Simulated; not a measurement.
# V2CF2 MXene bilayer (AA) in a perpendicular field, part 3 of 4

Aim: how the V2CF2 MXene bilayer (AA) screens a field along its normal, and what the field does to its bands. A positive field points along +c.

Plane-wave DFT, r2SCAN-D4, built-in PAW (the session's first sound run).

So far. Step 5 (Single point, field -0.03 V/Å): The dipole is -0.0150 e·Å. Step 6 (Atoms held, field 0.15 V/Å): The dipole is 0.0749 e·Å.

**7. Atoms held, field 0.25 V/Å**

The input, input.yaml:

```yaml
crystal:
  lattice:
    - [2.9715672321, 0.0, 0.0]
    - [-1.485783616, 2.573452712, 0.0]
    - [0.0, 0.0, 29.5344009827]
  atoms:
    - { symbol: F, position: [0.3333333333, 0.6666666667, 0.3047293902], spin: 0.03 }
    - { symbol: V, position: [0.6666666667, 0.3333333333, 0.3468446724], spin: 0.95 }
    - { symbol: C, position: [0.0, 0.0, 0.3827134843] }
    - { symbol: V, position: [0.3333333333, 0.6666666667, 0.418583689], spin: -0.95 }
    - { symbol: F, position: [0.6666666667, 0.3333333333, 0.4605390503], spin: -0.03 }
    - { symbol: F, position: [0.3333333333, 0.6666666667, 0.5394609585], spin: -0.03 }
    - { symbol: V, position: [0.6666666667, 0.3333333333, 0.5814163188], spin: -0.95 }
    - { symbol: C, position: [0.0, 0.0, 0.6172865184] }
    - { symbol: V, position: [0.3333333333, 0.6666666667, 0.6531553275], spin: 0.95 }
    - { symbol: F, position: [0.6666666667, 0.3333333333, 0.6952706098], spin: 0.03 }
magnetization:
  spin_polarized: true
kpoints:
  mp_grid: { grid: [18, 18, 1] }
  band_path:
    path: [[0, 0, 0], [0.5, 0, 0], [0.33333333, 0.33333333, 0], [0, 0, 0]]
    npoints: 16
hamiltonian:
  xc: r2scan
  dispersion: d4
scf:
  occupations: { method: fermi_dirac, width: 0.02585 }
  convergence: { dr2_threshold: 1.0e-10 }
efield:
  axis: 3
  dipole_correction: true
  ramp_position: 0.9414
  ramp_width: 0.1172
  amplitude: 0.25
output:
  write_potential: true
  write_density: true
  volumetric_format: npy
```

Launch:

```bash
$ dft run input.yaml --threads 8 --pin off --max-ram 12288MiB --backend cpu --events-out ev --progress --plain --runs-dir out
```

Numbers of over 12 decimals in the logs are rounded to 6 here.

The log of the run:

```text
[...]
Crystal: 10 atoms, lattice volume = 225.855 Å³
Basis set: ecut = 500 eV, 5843 PW (Γ), exchange–correlation on 96×96×864 points (64 copies of the dense FFT grid, shifted against one another)
Bands: 56, of which v1, the nominal top of the filled ones, is band 44 counted from 1 (43 counted from 0)
Symmetry: 6 space group operations
[...]
k-point 0 ↑: bands = [... 40 lower, 1.4663, 1.4663, 1.4726, 1.4726, 2.2763, 2.2955, 3.7077, 3.7077, ... 8 higher]
  k-point 1 ↑: bands = [... 40 lower, 1.4487, 1.4562, 1.5230, 1.5301, 2.2942, 2.3132, 3.7012, 3.7086, ... 8 higher]
  k-point 2 ↑: bands = [... 40 lower, 1.3689, 1.3792, 1.6776, 1.6864, 2.3548, 2.3737, 3.6907, 3.7208, ... 8 higher]
  k-point 36 ↓: bands = [... 40 lower, 2.1364, 2.1564, 2.4372, 2.4413, 2.7805, 2.7817, 4.3228, 4.3358, ... 8 higher]
[key lines of the parts left out:]
SCF converged after 44 iterations
Magnetization: -0.0032 μB (43.9984 up, 44.0016 down)
Free energy (F): -15418.431930 eV
Fermi energy:    2.717780 eV
Dipole field:    D = 0.099966 V/Å  (p = 0.124773 e·Å, saw-weighted, corrected)
```

Run time: 2.7 min. Hardware: 8 threads of Intel Xeon Platinum 8559C (Emerald Rapids), shared host; peak memory 3.4 GiB; 20 min of CPU time.

The dipole is 0.125 e·Å.

**8. Single point, field -0.25 V/Å**

input.yaml: that of step 7 with these lines changed.

```diff
@@ -34,4 +34,6 @@
   ramp_width: 0.1172
-  amplitude: 0.25
+  amplitude: -0.25
 output:
+  dos: { projected: true, e_range: [-6, 5] }
+  bader: true
   write_potential: true
@@ -39 +41,2 @@
   volumetric_format: npy
+  elf: true
```

The log of the run:

```text
[...]
Crystal: 10 atoms, lattice volume = 225.855 Å³
Basis set: ecut = 500 eV, 5843 PW (Γ), exchange–correlation on 96×96×864 points (64 copies of the dense FFT grid, shifted against one another)
Bands: 56, of which v1, the nominal top of the filled ones, is band 44 counted from 1 (43 counted from 0)
Symmetry: 6 space group operations
[...]
2      C     -1.7795     0.0002    -0.0001
     3      V      1.6489     0.0006    -1.1308
     4      F     -0.7592     0.0005    -0.0485
     5      F     -0.7592     0.0005    -0.0490
     6      V      1.6490     0.0006    -1.1402
     7      C     -1.7799     0.0002     0.0000
     8      V      1.6433     0.0006     1.1451
     9      F     -0.7637     0.0005     0.0492
  estimated error of the sums over rays = 7.1e-4 e
[key lines of the parts left out:]
SCF converged after 43 iterations
Magnetization: -0.0032 μB (43.9984 up, 44.0016 down)
Free energy (F): -15418.431930 eV
Fermi energy:    2.717781 eV
Dipole field:    D = -0.099967 V/Å  (p = -0.124774 e·Å, saw-weighted, corrected)
```

It took 2.8 min on 8 threads; peak memory 3.3 GiB; 20 min of CPU time.

The dipole is -0.125 e·Å.

**9. Response, atoms held**

This step: plane-wave DFT, r2SCAN-D4, built-in PAW; response to a field along the normal, atoms held.

The dipoles give the slope, and the difference of two potentials shows where the field is screened.

Numbers from this step:

```
equivalent conductor thickness p/(ε₀AE) : 11.81 Å
distance between the outer atoms        : 11.53 Å
```

The dipole of the cell by applied field:

```
applied field (V/Å)  dipole of the cell (e·Å)
             -0.250                    -0.125
             -0.030                   -0.0150
              0.000                   -3.8e-6
              0.030                    0.0150
              0.150                    0.0749
              0.250                     0.125
```

Table of total moment by applied field:

| applied field (V/Å) | total moment (μB) |
| --- | --- |
| -0.250 | -0.00322 |
| -0.030 | -0.00432 |
| 0.000 | -0.00433 |
| 0.030 | -0.00432 |
| 0.150 | -0.00393 |
| 0.250 | -0.00322 |

Local field over the applied field, running mean. From the potentials at -0.03 and 0.03 V/Å; running mean over 2.5 Å. The local field over applied field by z:

z (Å), local field over applied field and a bar from the least value:
```
        5      1.000 ##############################
        6      0.997 ##############################
        7      0.954 #############################
        8      0.745 ######################
        9      0.450 ##############
       10      0.178 #####
       11      0.049 ##
       12     -0.003 
       13      0.000 
       14     -0.001 
       15     -0.001 
       16     -0.001 
       17     -0.002 
       18      0.007 
       19      0.097 ###
       20      0.286 #########
       21      0.590 ##################
       22      0.862 ##########################
       23      0.986 ##############################
       24      0.999 ##############################
       25      1.000 ##############################
```

The induced electron density oscillates, so the rows of the table below give means over windows of 1 Å about each position, cut where the curve ends. Its maxima inside the range that stand out by 2 % of the span (Å: e/Å³ per V/Å): 8.5: 0.00346, 9.2: 0.00198, 10.3: 0.00232, 17.9: 1.7e-4, 20.0: -8.2e-5, 20.6: -0.00138. Its minima: 8.9: 0.00138, 9.6: 8.0e-5, 11.6: -1.7e-4, 19.3: -0.00232, 20.4: -0.00198, 21.1: -0.00346.

Electrons, planar mean, per unit field. Induced electron density against z; means over each step:

z (Å), induced electron density (e/Å³ per V/Å) and a bar from the least value:
```
        5    0.00000 ################
        6    0.00001 ################
        7    0.00023 ##################
        8    0.00213 ##############################
        9    0.00173 ###########################
       10    0.00116 ########################
       11    0.00034 ###################
       12   -0.00007 ################
       13    0.00001 ################
       14    0.00000 ################
       15    0.00000 ################
       16    0.00000 ################
       17   -0.00001 ################
       18    0.00007 #################
       19   -0.00119 #########
       20   -0.00089 ###########
       21   -0.00255 
       22   -0.00089 ###########
       23   -0.00006 ################
       24    0.00000 ################
       25    0.00000 ################
```

By hand: between -0.03 and 0.03 V/Å the dipole changes by 0.02995 e·Å, a slope of 0.4991 e·Å²/V. A perfect conductor of thickness t has p = ε₀AEt, so t = 180.95 × 0.4991 / 7.647 = 11.81 Å (e/ε₀ = 180.95 V·Å, A in Å²).

The induced dipole is that of a conductor 11.81 Å thick.

**10. Field on, atoms free, field 0.1 V/Å**

This step: plane-wave DFT, r2SCAN-D4, built-in PAW.

Now the atoms may follow the field. A weak field makes forces of meV/Å to tens of meV/Å, so the force tolerance is set well below the usual one.

input.yaml: that of step 8 with these lines changed.

```diff
@@ -19,6 +19,3 @@
 kpoints:
-  mp_grid: { grid: [18, 18, 1] }
-  band_path:
-    path: [[0, 0, 0], [0.5, 0, 0], [0.33333333, 0.33333333, 0], [0, 0, 0]]
-    npoints: 16
+  mp_grid: { grid: [12, 12, 1] }
 hamiltonian:
@@ -34,6 +31,7 @@
   ramp_width: 0.1172
-  amplitude: -0.25
+  amplitude: 0.1
+relax:
+  f_tol: 0.001
+  max_steps: 60
 output:
-  dos: { projected: true, e_range: [-6, 5] }
-  bader: true
   write_potential: true
@@ -41,2 +39 @@
   volumetric_format: npy
-  elf: true
```

The log of the run:

```text
[...]
Crystal: 10 atoms, lattice volume = 225.855 Å³
Basis set: ecut = 500 eV, 5843 PW (Γ), exchange–correlation on 96×96×864 points (64 copies of the dense FFT grid, shifted against one another)
Bands: 56, of which v1, the nominal top of the filled ones, is band 44 counted from 1 (43 counted from 0)
Symmetry: 6 space group operations
k-points: 19 of 144 (time reversal used)
[...]
Starting moments: Σ|m| = 3.92 μB on 8 of 10 sites
[...]
SCF iter   1: F=—  HF=-15423.581938 eV  |F-HF|=—  |Δ(HF+E_count)|=         —  Δρ=5.47e-2 (↑5.47e-2 ↓5.46e-2)  dr2=4.49e1  dr2_τ=6.65e-1  dr2_m=1.52e-1  M=-0.003 μB ∫|m|=2.989 μB  β_m=0.30  ethr=3.10e-3  p=0.000 e·Å  D=2.23e-13 V/Å  ΔV_dip=-0.00 eV  dr2_dipole=1.38e0  V_vac-E_F(+/−)=8.06/5.52 eV  ⟨swp⟩=8.5  Hψ=9599  notcnv=0  defer=4
[...]
SCF iter  21: F=-15418.415380 eV  HF=-15418.415380 eV  |F-HF|=2.43e-9  |Δ(HF+E_count)|=   2.35e-9  Δρ=9.28e-8 (↑9.28e-8 ↓7.98e-8)  dr2=5.20e-11  dr2_τ=4.52e-13  dr2_m=1.77e-12  M=0.005 μB ∫|m|=5.037 μB  ethr=1.00e-12  p=0.050 e·Å  D=4.02e-2 V/Å  ΔV_dip=-1.19 eV  dr2_dipole=3.59e-14  V_vac-E_F(+/−)=6.02/4.66 eV  ⟨swp⟩=6.1  Hψ=10803  notcnv=0
SCF 1 converged in 21 iterations: F = -15418.415380 eV  dr2 = 5.20e-11
[...]
relax step   1: F+E_penalty+E_count = -15418.41537996 eV  Δ(F+E_penalty+E_count) = +0.000e0 eV  max|allowed force component| = 3.979e-2 eV/Å  Δτ_max = 0.0000 Å  (21 SCF iters, accepted)
[...]
SCF iter  14: F=-15418.415484 eV  HF=-15418.415484 eV  |F-HF|=5.82e-11  |Δ(HF+E_count)|=  7.82e-11  Δρ=3.72e-8 (↑2.45e-8 ↓3.72e-8)  dr2=1.19e-11  dr2_τ=6.77e-14  dr2_m=5.35e-13  M=0.005 μB ∫|m|=5.034 μB  ethr=1.00e-12  p=0.052 e·Å  D=4.15e-2 V/Å  ΔV_dip=-1.23 eV  dr2_dipole=5.86e-14  V_vac-E_F(+/−)=6.00/4.68 eV  ⟨swp⟩=5.2  Hψ=9806  notcnv=0
SCF 2 converged in 14 iterations: F = -15418.415484 eV  dr2 = 1.19e-11
[...]
relax step   2: F+E_penalty+E_count = -15418.41548450 eV  Δ(F+E_penalty+E_count) = -1.045e-4 eV  max|allowed force component| = 1.485e-2 eV/Å  Δτ_max = 0.0020 Å  (14 SCF iters, accepted)
SCF iter   1: F=—  HF=-15418.415473 eV  |F-HF|=—  |Δ(HF+E_count)|=         —  Δρ=2.89e-5 (↑2.89e-5 ↓2.33e-5)  dr2=2.10e-5  dr2_τ=1.61e-5  dr2_m=6.09e-7  M=0.005 μB ∫|m|=5.033 μB  β_m=1.00  ethr=2.51e-7  p=0.052 e·Å  D=4.15e-2 V/Å  ΔV_dip=-1.23 eV  dr2_dipole=1.47e-5  V_vac-E_F(+/−)=6.00/4.68 eV  ⟨swp⟩=2.2  Hψ=3383  notcnv=0  defer=80
[...]
SCF iter  12: F=-15418.415494 eV  HF=-15418.415494 eV  |F-HF|=1.62e-10  |Δ(HF+E_count)|=  1.16e-10  Δρ=4.40e-8 (↑2.56e-8 ↓4.40e-8)  dr2=2.88e-11  dr2_τ=8.68e-14  dr2_m=8.23e-13  M=0.006 μB ∫|m|=5.032 μB  ethr=1.00e-12  p=0.052 e·Å  D=4.20e-2 V/Å  ΔV_dip=-1.24 eV  dr2_dipole=5.78e-12  V_vac-E_F(+/−)=5.99/4.69 eV  ⟨swp⟩=5.8  Hψ=10421  notcnv=0
SCF 3 converged in 12 iterations: F = -15418.415494 eV  dr2 = 2.88e-11
relax step   3: F+E_penalty+E_count = -15418.41549424 eV  Δ(F+E_penalty+E_count) = -9.740e-6 eV  max|allowed force component| = 3.628e-3 eV/Å  Δτ_max = 0.0007 Å  (12 SCF iters, accepted)
SCF iter   1: F=—  HF=-15418.415494 eV  |F-HF|=—  |Δ(HF+E_count)|=         —  Δρ=1.64e-5 (↑1.64e-5 ↓1.01e-5)  dr2=4.80e-7  dr2_τ=8.58e-7  dr2_m=2.41e-7  M=0.006 μB ∫|m|=5.032 μB  β_m=1.00  ethr=1.75e-8  p=0.052 e·Å  D=4.20e-2 V/Å  ΔV_dip=-1.24 eV  dr2_dipole=1.32e-9  V_vac-E_F(+/−)=5.99/4.69 eV  ⟨swp⟩=2.0  Hψ=3665  notcnv=0  defer=80
[...]
SCF iter  11: F=-15418.415495 eV  HF=-15418.415495 eV  |F-HF|=3.33e-10  |Δ(HF+E_count)|=  5.82e-11  Δρ=5.55e-8 (↑5.55e-8 ↓4.22e-8)  dr2=5.56e-11  dr2_τ=1.67e-13  dr2_m=1.34e-12  M=0.006 μB ∫|m|=5.032 μB  ethr=1.00e-12  p=0.052 e·Å  D=4.20e-2 V/Å  ΔV_dip=-1.24 eV  dr2_dipole=1.85e-11  V_vac-E_F(+/−)=5.99/4.69 eV  ⟨swp⟩=5.7  Hψ=10984  notcnv=0
SCF 4 converged in 11 iterations: F = -15418.415495 eV  dr2 = 5.56e-11
relax step   4: F+E_penalty+E_count = -15418.41549504 eV  Δ(F+E_penalty+E_count) = -8.020e-7 eV  max|allowed force component| = 7.420e-4 eV/Å  Δτ_max = 0.0001 Å  (11 SCF iters, accepted)
[...]
the band table was solved once a step of the walk had ended and its energy, with any forces and stress, was formed, with the checks that follow a solve (8731 applications of the Hamiltonian). They found nothing against the state; the energy, forces and stress were not computed again (output.eigenvalues in the input reference)
[...]
SCF iter   2: F=-15418.415495 eV  HF=-15418.415495 eV  |F-HF|=2.58e-10  |Δ(HF+E_count)|=  3.46e-11  Δρ=4.41e-8 (↑4.41e-8 ↓3.15e-8)  dr2=4.27e-11  dr2_τ=9.89e-14  dr2_m=4.21e-13  M=0.006 μB ∫|m|=5.032 μB  ethr=1.00e-12  p=0.052 e·Å  D=4.20e-2 V/Å  ΔV_dip=-1.24 eV  dr2_dipole=1.52e-11  V_vac-E_F(+/−)=5.99/4.69 eV  ⟨swp⟩=5.7  Hψ=9776  notcnv=0
SCF 5 converged in 2 iterations: F = -15418.415495 eV  dr2 = 4.27e-11
[...]
SCF converged after 2 iterations
[...]
Magnetization: 0.0056 μB (44.0028 up, 43.9972 down)
Absolute magnetization: 5.0318 μB (∫|ρ↑−ρ↓|, with the PAW one-centre terms)
[...]
Per-site moments (μB) at R_I (Å): [(0.027722, 0.874874), (0.953865, 0.831582), (-0.000189987, 0.831582), (-0.946825, 0.831728), (-0.026940, 0.872940), (-0.027167, 0.873025), (-0.950052, 0.831632), (6.859910111255283e-5, 0.831632), (0.946855, 0.831819), (0.027215, 0.873371)]
Free energy (F): -15418.415495 eV
[...]
Internal energy: -15418.401063 eV  (E = F + TS)
E sigma→0 (E₀):  -15418.408279 eV
Entropy (-TS):   -0.014432 eV (-1.443 meV/atom)
Fermi energy:    2.689025 eV
Dipole field:    D = 0.041993 V/Å  (p = 0.052413 e·Å, saw-weighted, corrected)
Work function:   not extracted (applied field tilts the vacuum); planar V_es + V_field profile in the machine report
[...]
--- Forces (eV/Å), atoms counted from 1 ---
  atom   1  F     -0.00000000     0.00000000     0.00016047
  atom   2  V      0.00000000    -0.00000000     0.00022667
  atom   3  C     -0.00000000     0.00000000    -0.00065879
  atom   4  V     -0.00000000     0.00000000     0.00040420
  atom   5  F      0.00000000    -0.00000000    -0.00011092
  atom   6  F     -0.00000000     0.00000000    -0.00028780
  atom   7  V      0.00000000    -0.00000000     0.00054858
  atom   8  C     -0.00000000     0.00000000    -0.00074246
  atom   9  V     -0.00000000     0.00000000     0.00024515
  atom  10  F      0.00000000     0.00000000     0.00021709
  max |Σ_I F_I| component: 2.19e-6 eV/Å
--- Band table (eV; the first three rows and the last of 38) ---
  k-point 0 ↑: bands = [... 40 lower, 1.4657, 1.4657, 1.4720, 1.4720, 2.2785, 2.2910, 3.7084, 3.7084, ... 8 higher]
  k-point 1 ↑: bands = [... 40 lower, 1.4208, 1.4249, 1.5909, 1.5959, 2.3211, 2.3329, 3.6937, 3.7117, ... 8 higher]
  k-point 2 ↑: bands = [... 40 lower, 1.2071, 1.2174, 1.9004, 1.9034, 2.4599, 2.4731, 3.7322, 3.7749, ... 8 higher]
  k-point 18 ↓: bands = [... 40 lower, 2.1363, 2.1556, 2.4384, 2.4418, 2.7795, 2.7817, 4.3248, 4.3451, ... 8 higher]
--- Relaxed structure (4 steps of the walk, 4 accepted, 0 SCFs on fresh bases) ---
  F+E_penalty+E_count = -15418.41549504 eV   max|allowed force component| = 7.420e-4 eV/Å
  atoms:
    - { symbol: F, position: [0.333333, 0.666667, 0.304654] }
    - { symbol: V, position: [0.666667, 0.333333, 0.346874] }
    - { symbol: C, position: [0, 0, 0.382717] }
    - { symbol: V, position: [0.333333, 0.666667, 0.418584] }
    - { symbol: F, position: [0.666667, 0.333333, 0.460533] }
    - { symbol: F, position: [0.333333, 0.666667, 0.539494] }
    - { symbol: V, position: [0.666667, 0.333333, 0.581455] }
    - { symbol: C, position: [0, 0, 0.617306] }
    - { symbol: V, position: [0.333333, 0.666667, 0.653187] }
    - { symbol: F, position: [0.666667, 0.333333, 0.695196] }
```

Elapsed: 65 s, on 8 threads; peak memory 1.9 GiB.

No atom moved by 0.005 Å in the relaxation.

Numbers from this step:

```
energy at zero smearing : -15418.4083 eV
total moment            : 0.005646 μB
dipole along the normal : 0.05241 e·Å
```

Site moment by atom:

```csv
atom,site moment (μB)
F1,0.028
V2,0.954
C3,0.000
V4,-0.947
F5,-0.027
F6,-0.027
V7,-0.950
C8,0.000
V9,0.947
F10,0.027
```

The relaxation took 4 steps and lowered the energy by 1.2e-4 eV; the largest force on the free atoms ends at 7.4e-4 eV/Å.

The dipole is 0.0524 e·Å.

**11. Relaxing in the field, field -0.1 V/Å**

The opposite sign, again from the field-free geometry; the difference of the two cancels what relaxes without a field.

input.yaml: that of step 10 with these lines changed.

```diff
@@ -31,3 +31,3 @@
   ramp_width: 0.1172
-  amplitude: 0.1
+  amplitude: -0.1
 relax:
```

The log of the run:

```text
[...]
Crystal: 10 atoms, lattice volume = 225.855 Å³
Basis set: ecut = 500 eV, 5843 PW (Γ), exchange–correlation on 96×96×864 points (64 copies of the dense FFT grid, shifted against one another)
Bands: 56, of which v1, the nominal top of the filled ones, is band 44 counted from 1 (43 counted from 0)
Symmetry: 6 space group operations
[...]
- { symbol: V, position: [0.333333, 0.666667, 0.418545] }
    - { symbol: F, position: [0.666667, 0.333333, 0.460506] }
    - { symbol: F, position: [0.333333, 0.666667, 0.539467] }
    - { symbol: V, position: [0.666667, 0.333333, 0.581416] }
    - { symbol: C, position: [0, 0, 0.617283] }
    - { symbol: V, position: [0.333333, 0.666667, 0.653126] }
    - { symbol: F, position: [0.666667, 0.333333, 0.695346] }
[key lines of the parts left out:]
SCF converged after 2 iterations
Magnetization: 0.0056 μB (44.0028 up, 43.9972 down)
Free energy (F): -15418.415495 eV
Fermi energy:    2.689025 eV
Dipole field:    D = -0.041992 V/Å  (p = -0.052413 e·Å, saw-weighted, corrected)
```

The job ended after 67 s (8 threads; peak memory 1.9 GiB).

Hardly anything moved in the relaxation; the energy changed by under 0.2 meV an atom.

This step gave:

```
total moment            : 0.005645 μB
dipole along the normal : -0.05241 e·Å
```

The relaxation took 4 steps and lowered the energy by 1.2e-4 eV; the largest force on the free atoms ends at 7.4e-4 eV/Å.

The dipole is -0.0524 e·Å.

[end of part 3 of 4]

[Logs are printed without paths, hosts, clocks, repeated set-up lines and the standing remarks that a program may print on its own settings, such as how far it seeks lower states.]

[Hosts, paths, dates, database ids (printed as entryN), source tags and the programs' standing remarks are cut or masked in the printed files.]

[Maps of the electrostatic potential energy from the program leave out the sawtooth potential of an applied field or a dipole correction, so their vacuum need not be flat; planar profiles and work functions include it.]
